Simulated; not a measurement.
## Quasiparticle gap of BiB4As3 (ordered alloy, started on the zincblende lattice) (P-43m)

How far does one-shot GW move the PBE gap of BiB4As3 (ordered alloy, started on the zincblende lattice) (P-43m)?

Method: PBE, then G0W0 on it, plane waves, PAW.

## Step 1: The structure

It takes space group P-43m (No. 215, cubic). Conventional cell: a = 4.833 Å, b = 4.833 Å, c = 4.833 Å, α = 90.00°, β = 90.00°, γ = 90.00°. Nearest to As lie 4 B at 2.09 Å. B has 1 Bi at 2.09 Å and 3 As at 2.09 Å nearest. Nearest to Bi lie 4 B at 2.09 Å. It derives from As3B4Bi1. Farther neighbours are not listed.

The start is a generated structure, not a measured one. Spin-orbit coupling is left out unless a step names it. The default PAW set here is soft_2. Its files were made with PBE.

## Step 2: Relaxation

A relaxation at this level of theory: leftover forces would pass straight into the levels.

This step: DFT, PBE, plane waves, PAW.

Contents of input.yaml:

```yaml
crystal:
  lattice:
    - [4.8326526932, 0.0, 0.0]
    - [0.0, 4.8326526932, 0.0]
    - [0.0, 0.0, 4.8326526932]
  atoms:
    - { symbol: As, position: [0.5, 0.0, 0.0] }
    - { symbol: B, position: [0.25, 0.75, 0.75] }
    - { symbol: As, position: [0.0, 0.5, 0.0] }
    - { symbol: B, position: [0.75, 0.25, 0.75] }
    - { symbol: As, position: [0.0, 0.0, 0.5] }
    - { symbol: B, position: [0.75, 0.75, 0.25] }
    - { symbol: Bi, position: [0.5, 0.5, 0.5] }
    - { symbol: B, position: [0.25, 0.25, 0.25] }
kpoints:
  mp_grid: { grid: [4, 4, 4] }
hamiltonian:
  xc: pbe
scf:
  occupations: { method: fermi_dirac, width: 0.02 }
relax:
  f_tol: 0.01
  max_steps: 100
  cell: {}
```

Started as:

```console
> dft run input.yaml --threads 4 --pin off --max-ram 17510MiB --backend cpu --events-out ev --progress --plain --runs-dir out
```

Numbers of over 12 decimals in the logs are rounded to 6 here.

Log:

```text
Engine: dft, aarch64-unknown-linux-gnu
Pseudopotentials: kind: paw
Pseudopotential: As, paw, valence charge 15, recommended cutoff 420 eV (normal), As.paw
Pseudopotential: B, paw, valence charge 3, recommended cutoff 420 eV (normal), B.paw
Pseudopotential: Bi, paw, valence charge 15, recommended cutoff 420 eV (normal), Bi.paw
Functional definition: PBE
  parameter kappa = 0.804
  parameter beta = 0.066725
  exchange = pbe_x(kappa = kappa, mu = beta*pi^2/3)
  correlation = pbe_c(beta = beta)
Crystal: 8 atoms, lattice volume = 112.864 Å³
Basis set: ecut = 420 eV, 2205 PW (Γ), exchange–correlation on 72×72×72 points (8 copies of the dense FFT grid, shifted against one another)
Bands: 44, of which v1, the nominal top of the filled ones, is band 36 counted from 1 (35 counted from 0)
Symmetry: 24 space group operations
Space group: P-43m (ITA 215), of the structure as read, at distance tolerance 4.8e-5 Å
k-points: 10 of 64 (time reversal used)
Non-local potential: As, projectors of the file, l = 0: 2, l = 1: 2, l = 2: 3, l = 3: 1
Non-local potential: B, projectors of the file, l = 0: 2, l = 1: 2, l = 2: 1
Non-local potential: Bi, projectors of the file, l = 0: 2, l = 1: 2, l = 2: 2, l = 3: 2
PAW form: soft (Blöchl's): semilocal exchange-correlation on the pseudo side does not see the compensation charge
PAW one-centre angular grid: As, 590 points (default); XC on 64 Gauss nodes
PAW one-centre angular grid: B, 110 points (default); XC on 64 Gauss nodes
PAW one-centre angular grid: Bi, 590 points (default); XC on 64 Gauss nodes
Initial density: superposition of atomic densities (neutral atoms: chi_scale 0, normalization atom), corrected by the library's trained network
Initial wavefunctions: pseudopotential atomic-orbital guess
Functional: x = pbe(κ = 0.804, μ = 0.219515), c = pbe(β = 0.066725)
SCF iter   1: F=—  HF=-27585.184034 eV  |F-HF|=—  |Δ(HF+E_count)|=         —  Δρ=1.81e-3  dr2=3.48e-3  ethr=1.77e-3  ⟨swp⟩=6.5  Hψ=1797  notcnv=0
preconditioner: auto → Resta (q_TF=auto, 2.531 Å⁻¹)  ε∞=4.6  [insulator: Δε(μ)=0.946 eV  Ē_g=10.456 eV  σ=0.020 eV  W_gap=1.00  n_scr=26 (ndim 8)  ℏωp=19.8 eV  f_vac=0.001  D(μ)=0.00/eV (n_scr^D=0)  ε∞_Penn≈4.6]
SCF iter   2: F=—  HF=-27585.183682 eV  |F-HF|=—  |Δ(HF+E_count)|=   3.52e-4  Δρ=9.77e-4  dr2=9.61e-4  ethr=4.83e-6  ⟨swp⟩=2.1  Hψ=778  notcnv=0  defer=16
SCF iter   3: F=—  HF=-27585.183894 eV  |F-HF|=—  |Δ(HF+E_count)|=   2.13e-4  Δρ=2.61e-4  dr2=9.71e-5  ethr=1.33e-6  ⟨swp⟩=2.0  Hψ=773  notcnv=0  defer=16
SCF iter   4: F=—  HF=-27585.183854 eV  |F-HF|=—  |Δ(HF+E_count)|=   4.02e-5  Δρ=9.37e-5  dr2=1.42e-5  ethr=1.35e-7  ⟨swp⟩=2.0  Hψ=774  notcnv=0  defer=16
SCF iter   5: F=—  HF=-27585.183860 eV  |F-HF|=—  |Δ(HF+E_count)|=   6.29e-6  Δρ=3.60e-5  dr2=1.44e-6  ethr=1.97e-8  ⟨swp⟩=2.0  Hψ=560  notcnv=0  defer=16
SCF iter   6: F=-27585.183862 eV  HF=-27585.183862 eV  |F-HF|=3.60e-8  |Δ(HF+E_count)|=   1.72e-6  Δρ=6.27e-6  dr2=4.75e-8  ethr=1.39e-10  ⟨swp⟩=3.1  Hψ=1788  notcnv=0
SCF 1 converged in 6 iterations: F = -27585.183862 eV  dr2 = 4.75e-8
  greatest PAW one-centre occupation: 0.999 electrons in one spin orbital (limit 2), on the As atom at site 4 (counted from 0), in its partial waves of l = 2
relax step   1: F+E_penalty+E_count = -27585.18386184 eV  Δ(F+E_penalty+E_count) = +0.000e0 eV  max|allowed force component| = 1.980e0 eV/Å  Δτ_max = 0.0000 Å  P = +15.799 GPa  Ω = 112.864 Å³  (6 SCF iters, dr2 threshold 1.00e-7 eV, accepted)
[...]
relax step   2: F+E_penalty+E_count = -27586.36227117 eV  Δ(F+E_penalty+E_count) = -1.178e0 eV  max|allowed force component| = 3.692e-1 eV/Å  Δτ_max = 0.1523 Å  P = -0.421 GPa  Ω = 123.997 Å³  energy of the carried Pulay correction = -7.086e-3 eV  (7 SCF iters, dr2 threshold 8.00e-7 eV, accepted)
[...]
relax step   3: F+E_penalty+E_count = -27586.40545040 eV  Δ(F+E_penalty+E_count) = -4.318e-2 eV  max|allowed force component| = 6.073e-2 eV/Å  Δτ_max = 0.0281 Å  P = -0.322 GPa  Ω = 124.107 Å³  energy of the carried Pulay correction = -7.153e-3 eV  (5 SCF iters, dr2 threshold 8.00e-7 eV, accepted)
[...]
relax step   4: F+E_penalty+E_count = -27586.40701181 eV  Δ(F+E_penalty+E_count) = -1.561e-3 eV  max|allowed force component| = 2.821e-3 eV/Å  Δτ_max = 0.0054 Å  P = -0.033 GPa  Ω = 123.848 Å³  energy of the carried Pulay correction = -6.995e-3 eV  (5 SCF iters, dr2 threshold 2.60e-7 eV, accepted)
[...]
relax step   5: F+E_penalty+E_count = -27586.41670405 eV  Δ(F+E_penalty+E_count) = -9.692e-3 eV  max|allowed force component| = 3.221e-3 eV/Å  Δτ_max = 0.0000 Å  P = +0.040 GPa  Ω = 123.848 Å³  stress off target by 4.00e-2 GPa  SCF on the basis re-selected at this cell (its energy is not comparable with the rows above)  (6 SCF iters)
basis re-selected at this cell: Δ(F+E_penalty+E_count) = -9.692e-3 eV, ΔP = +0.073 GPa vs the last step (what re-selecting the basis moved, of the pressure what is left beyond the Pulay correction that the steps carried, after the strain that the cell walked since its last selection, with what the two solves' SCF thresholds leave and, on support functions, any second-order correction that the steps lacked; it is no m [...]
SCF converged after 6 iterations
Free energy (F): -27586.416704 eV
Harris-Foulkes:  -27586.416704 eV  (|F-HF|=7.28e-11)
Internal energy: -27586.416704 eV  (E = F + TS)
E sigma→0 (E₀):  -27586.416704 eV
Entropy (-TS):   -0.000000 eV (-0.000 meV/atom)
Fermi energy:    11.224245 eV
--- Per-component energies (eV) ---
  E_band       = -731.731583
  E_kinetic    = 801.068971
  E_local      = -6750.009291  (includes V_loc(G=0)·N_el)
  E_nonlocal   = -1401.721619
  E_hartree    = 3379.871679
  E_xc         = -513.358953
  E_vxc        = -530.141099  (∫ρ·V_xc dr)
  E_paw        = -16489.922717  (= ΣΔE_a)
  E_vpaw       = 389.328517  (= ΣTr[D̂ρ^β])
  E_aug_tail   = -0.000401  (compensation charges beyond the density's cutoff)
  E_ewald      = -6612.344373
  E_smearing   = -0.000000  (= −TS)
  E_closure    = -0.000000  (closes the sum)
  Σ components = -27586.416704   (vs F -27586.416704, Δ=0.00e0)
--- Forces (eV/Å), atoms counted from 1 ---
  atom   1  As    -0.00000000    -0.00000000     0.00000000
  atom   2  B     -0.00322089     0.00322089     0.00322089
  atom   3  As    -0.00000000     0.00000000     0.00000000
  atom   4  B      0.00322089    -0.00322089     0.00322089
  atom   5  As    -0.00000000     0.00000000     0.00000000
  atom   6  B      0.00322089     0.00322089    -0.00322089
  atom   7  Bi    -0.00000000    -0.00000000     0.00000000
  atom   8  B     -0.00322089    -0.00322089    -0.00322089
  max |Σ_I F_I| component: 3.07e-16 eV/Å
--- Stress (GPa, compression-positive) ---
        0.039999      -0.000000       0.000000
       -0.000000       0.039999       0.000000
        0.000000       0.000000       0.039999
  P = ⅓ Tr σ = 0.0400 GPa (0.400 kbar)
--- Relaxed structure (4 steps of the walk, 4 accepted, 1 SCFs on fresh bases) ---
  F+E_penalty+E_count = -27586.41670405 eV   max|allowed force component| = 3.221e-3 eV/Å   (the final SCF, on the basis selected at the relaxed cell)
  cell:  # Å, volume = 123.8477 Å³
    - [4.984588, 0, 0]
    - [0, 4.984588, 0]
    - [0, 0, 4.984588]
  atoms:
    - { symbol: As, position: [0.5, 0, 6.281779957477645e-19] }
    - { symbol: B, position: [0.235800, 0.764200, 0.764200] }
    - { symbol: As, position: [-1.1217464209781499e-19, 0.5, 6.281779957477642e-19] }
    - { symbol: B, position: [0.764200, 0.235800, 0.764200] }
    - { symbol: As, position: [-1.1217464209781496e-19, 0, 0.5] }
    - { symbol: B, position: [0.764200, 0.764200, 0.235800] }
    - { symbol: Bi, position: [0.5, 0.5, 0.5] }
    - { symbol: B, position: [0.235800, 0.235800, 0.235800] }
```

Wall time 7.2 s (4 threads of Arm Neoverse V1, shared host); peak memory 0.43 GiB; 25 s of CPU time.

Relaxation path:

```
step  energy less that of the first step (eV)  largest force component (eV/Å)  pressure (GPa)  volume (Å³)
   1                                   0.0000                          1.9804           15.80       112.86
   2                                  -1.1784                          0.3692           -0.42       124.00
   3                                  -1.2216                          0.0607           -0.32       124.11
   4                                  -1.2231                          0.0028           -0.03       123.85
  5*                                  -1.2328                          0.0032            0.04       123.85
```

Relaxation steps marked * repeat the geometry before them on a plane-wave basis chosen anew for their cell, so energy and pressure can jump there.

Forces are held to the 24 operations that the run works with; a distortion that breaks them can't arise in this run.

```
conventional cell, symmetrised  before  after  change
                         a (Å)   4.833  4.985  +3.1 %
                         b (Å)   4.833  4.985  +3.1 %
                         c (Å)   4.833  4.985  +3.1 %
              volume (Å³/atom)   14.11  15.48  +9.7 %
```

The atoms that moved most (Å, as changes of fractional coordinates times the final cell):

```
atom      dx      dy      dz  length
  B8  -0.071  -0.071  -0.071   0.123
  B2  -0.071   0.071   0.071   0.123
  B6   0.071   0.071  -0.071   0.123
  B4   0.071  -0.071   0.071   0.123
```

## Step 3: The PBE band structure

Levels along a band path, at the cheap level, show where the edges lie and whether the meshes to come will hold them.

Contents of input.yaml:

```yaml
crystal:
  lattice:
    - [4.9845882649, 0.0, 0.0]
    - [0.0, 4.9845882649, 0.0]
    - [0.0, 0.0, 4.9845882649]
  atoms:
    - { symbol: As, position: [0.5, 0.0, 0.0] }
    - { symbol: B, position: [0.235800132, 0.764199868, 0.764199868] }
    - { symbol: As, position: [0.0, 0.5, 0.0] }
    - { symbol: B, position: [0.764199868, 0.235800132, 0.764199868] }
    - { symbol: As, position: [0.0, 0.0, 0.5] }
    - { symbol: B, position: [0.764199868, 0.764199868, 0.235800132] }
    - { symbol: Bi, position: [0.5, 0.5, 0.5] }
    - { symbol: B, position: [0.235800132, 0.235800132, 0.235800132] }
kpoints:
  mp_grid: { grid: [6, 6, 6] }
  band_path:
    path:
      - [[0.0, 0.0, 0.0], [0.0, 0.5, 0.0], [0.5, 0.5, 0.0], [0.0, 0.0, 0.0], [0.5, 0.5, 0.5], [0.0, 0.5, 0.0]]
      - [[0.5, 0.5, 0.5], [0.5, 0.5, 0.0]]
    npoints: 10
hamiltonian:
  xc: pbe
scf:
  occupations: { method: fermi_dirac, width: 0.02 }
  n_extra_bands: 6
output:
  eigenvalues: true
  forces: true
  stress: true
  write_density: true
  write_potential: true
  elf: true
  volumetric_format: npy
```

Log:

```text
[...]
Crystal: 8 atoms, lattice volume = 123.848 Å³
Basis set: ecut = 420 eV, 2469 PW (Γ), exchange–correlation on 72×72×72 points (8 copies of the dense FFT grid, shifted against one another)
Bands: 42, of which v1, the nominal top of the filled ones, is band 36 counted from 1 (35 counted from 0)
Symmetry: 24 space group operations
[...]
k-points: 20 of 216 (time reversal used)
[...]
SCF iter   1: F=—  HF=-27586.434778 eV  |F-HF|=—  |Δ(HF+E_count)|=         —  Δρ=1.29e-3  dr2=1.30e-3  ethr=1.77e-3  ⟨swp⟩=7.0  Hψ=3425  notcnv=0
[...]
SCF iter   6: F=-27586.434013 eV  HF=-27586.434013 eV  |F-HF|=7.04e-9  |Δ(HF+E_count)|=   6.79e-7  Δρ=6.89e-6  dr2=6.51e-8  ethr=1.39e-10  ⟨swp⟩=11.2  Hψ=6311  notcnv=0
SCF 1 converged in 6 iterations: F = -27586.434013 eV  dr2 = 6.51e-8
[...]
NSCF: frozen V_eff on 62 k-points
SCF converged after 6 iterations
Free energy (F): -27586.434013 eV
[...]
Internal energy: -27586.434013 eV  (E = F + TS)
E sigma→0 (E₀):  -27586.434013 eV
Fermi energy:    11.222367 eV
[...]
--- Forces (eV/Å), atoms counted from 1 ---
  atom   1  As     0.00000000    -0.00000000     0.00000000
  atom   2  B     -0.00426008     0.00426008     0.00426008
  atom   3  As     0.00000000    -0.00000000     0.00000000
  atom   4  B      0.00426008    -0.00426008     0.00426008
  atom   5  As     0.00000000    -0.00000000    -0.00000000
  atom   6  B      0.00426008     0.00426008    -0.00426008
  atom   7  Bi     0.00000000     0.00000000    -0.00000000
  atom   8  B     -0.00426008    -0.00426008    -0.00426008
  max |Σ_I F_I| component: 6.43e-16 eV/Å
--- Stress (GPa, compression-positive) ---
        0.047932      -0.000000      -0.000000
       -0.000000       0.047932      -0.000000
        0.000000      -0.000000       0.047932
  P = ⅓ Tr σ = 0.0479 GPa (0.479 kbar)
--- Band table (eV; the first three rows and the last of 20) ---
  k-point 0: bands = [... 32 lower, 7.1351, 10.9325, 10.9325, 10.9325, 11.4903, 12.0697, 12.0697, 12.0697, ... 2 higher]
  k-point 1: bands = [... 32 lower, 7.1371, 10.1052, 10.3924, 10.3924, 11.8058, 12.1890, 12.6628, 12.6628, ... 2 higher]
  k-point 2: bands = [... 32 lower, 7.4894, 8.5220, 9.4189, 9.4189, 11.9084, 12.6768, 13.5871, 14.1408, ... 2 higher]
  k-point 19: bands = [... 32 lower, 8.7164, 9.9178, 9.9178, 9.9178, 12.5450, 12.5450, 12.5450, 12.9854, ... 2 higher]
```

Run time: 8.1 s. Hardware: 4 threads; peak memory 0.55 GiB.

This step gave:

* pressure: 0.04793 GPa
* filled bands: 36
* gap: 0.5578 eV
* valence top at: Γ
* conduction bottom at: Γ
* least direct gap: 0.5578 eV

The gap is direct, at Γ.

Electronic bands along the path, in eV, zero at the top of the highest nominally filled band:

```
    point  band 33  band 34  band 35  band 36  band 37  band 38  band 39  band 40
        Γ    -3.80     0.00     0.00     0.00     0.56     1.14     1.14     1.14
  halfway    -3.66    -1.58    -1.03    -1.03     0.91     1.64     2.36     2.40
        X    -3.07    -3.07    -2.12    -2.12     1.16     1.49     3.65     3.72
  halfway    -3.44    -3.30    -1.98    -1.70     2.60     2.79     3.34     3.35
        M    -2.71    -2.19    -1.45    -1.45     2.47     2.47     3.37     3.41
  halfway    -3.44    -3.07    -2.01    -0.45     1.56     2.29     2.38     2.97
        Γ    -3.80     0.00     0.00     0.00     0.56     1.14     1.14     1.14
  halfway    -3.09    -3.09    -1.00    -1.00     1.53     2.05     2.05     2.48
        R    -2.22    -1.01    -1.01    -1.01     1.61     1.61     1.61     2.05
  halfway    -2.74    -2.42    -2.00    -1.63     2.24     2.83     3.27     3.30
        X    -3.07    -3.07    -2.12    -2.12     1.16     1.49     3.65     3.72
jump to R    -2.22    -1.01    -1.01    -1.01     1.61     1.61     1.61     2.05
  halfway    -2.62    -2.20    -1.32    -1.32     2.32     2.32     2.79     3.07
        M    -2.71    -2.19    -1.45    -1.45     2.47     2.47     3.37     3.41
```

ELF in the ac plane at fractional y = 0.500, with atoms of As and Bi within 0.2 Å of it. It is the smooth field of the valence electrons, not physical close to the nuclei.

Ten even steps from '_' (0.01) to '@' (0.62), each cell a mean:
```
--**@@%%--________..++@@%%==
##@@@@%%==........::++@@@@%%
@@@@%%**++==========++##@@@@
++++++++******++******++++++
..::--++**************==::..
____::++**++::::==****==..__
____::++**==....::**++==..__
____::++**++....::****==..__
__..::++****++==++****==..__
----==++##************++==--
%%%%##**++++++++++++++**%%%%
@@@@@@##==::::::::--++%%@@@@
++##@@%%--..______::++@@@@**
::++@@%%--________..++@@##--
```
Columns run along a (5.0 Å), rows up along c (5.0 Å). Atoms in or near the plane, at fractional coordinates: As at (0.00, 0.00), Bi at (0.50, 0.50).

Electrostatic potential energy in the ac plane at fractional y = 0.500, with atoms of As and Bi within 0.2 Å of it. With pseudopotentials it is smooth inside the atoms' cores, unlike the true potential.

Ten even steps from '_' (-72 eV) to '@' (14 eV), each cell a mean:
```
@@%%##@@@@@@@@@@@@@@@@%%##@@
%%##%%@@@@@@@@@@@@@@@@@@%%##
%%%%@@@@@@@@@@@@@@@@@@@@@@%%
@@@@@@@@@@@@%%%%%%@@@@@@@@@@
@@@@@@@@@@##++++**%%@@@@@@@@
@@@@@@@@%%==____::**%%@@@@@@
@@@@@@@@##::______++%%@@@@@@
@@@@@@@@##--______++%%@@@@@@
@@@@@@@@%%**--::==##@@@@@@@@
@@@@@@@@@@%%####%%@@@@@@@@@@
@@@@@@@@@@@@@@@@@@@@@@@@@@@@
##%%%%@@@@@@@@@@@@@@@@@@%%##
@@%%%%@@@@@@@@@@@@@@@@%%##%%
@@@@##@@@@@@@@@@@@@@@@%%%%@@
```
Columns run along a (5.0 Å; values clipped at the 3rd and 97th percentile), rows up along c (5.0 Å). Atoms in or near the plane, at fractional coordinates: As at (0.00, 0.00), Bi at (0.50, 0.50).

(Part 1 of 2 ends here.)

[Paths, hosts, dates, memory and timing lines, banners, echoed tables and standing remarks are left out of the program output.]

[Logs are printed without paths, hosts, clocks, repeated set-up lines and the standing remarks that a program may print on its own settings, such as how far it seeks lower states.]

[Runs of the session that timed out or met a known fault of the program may be left out.]

[Cells called generated may have been cut or substituted from an entry of the Crystallography Open Database or the Materials Project.]

[Hosts, paths, dates, database ids (printed as entryN), source tags and the programs' standing remarks are cut or masked in the printed files.]
